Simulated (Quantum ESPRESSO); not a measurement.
# Energy and gap at +3 % biaxial strain: 2H-HfBr2, 1 layer

Method. Quantum ESPRESSO 7.5 driven by ASE, PBE, GBRV ultrasoft, ESM (bc1); atomic heights clamped; cell area 10.593 Å² at zero strain.

| strain (%) | energy (meV a cell) | gap on the mesh (eV) |
| --- | --- | --- |
| −3 | 79.77 | 0.797 |
| −1.5 | 19.39 | 0.842 |
| 0 | 0.00 | 0.882 |
| +1.5 | 17.84 | 0.919 |

**Question.** What are energy and gap at +3 %, and how stiff is the sheet?

**Worked estimate.** About zero, E'' = (19.39 + 17.84 − 2 × 0.00)/1.5² = 16.55 meV per %² and E' = (17.84 − 19.39)/3 = −0.52 meV per %. With E = A K ε², where K = (C11 + C22)/2 + C12 (C11 + C12 for a hexagonal sheet), K = 16.55 × 10/(2 × 10.593) × 16.02 = 125 N/m. The parabola gives E(+3 %) = 0.00 + 3 × (−0.52) + 4.5 × 16.55 = 72.9 meV. Continuing the last slope, the gap is 2 × 0.919 − 0.882 = 0.956 eV.

**Check.** E = 66.8 meV and the gap 0.950 eV. The parabola misses by +6.1 meV, too high, since bonds soften under tension. The gap's line misses by +0.006 eV.

Caveats: Clamped heights stiffen sheets with several planes. Semilocal gap, no spin-orbit coupling.

Run time: 2.9 min on 4 MPI ranks of Arm Neoverse V2, shared host (Quantum ESPRESSO, whole script of 5 runs, PBE, HfBr2, k-mesh 12×12×1, cutoff 40 Ry).
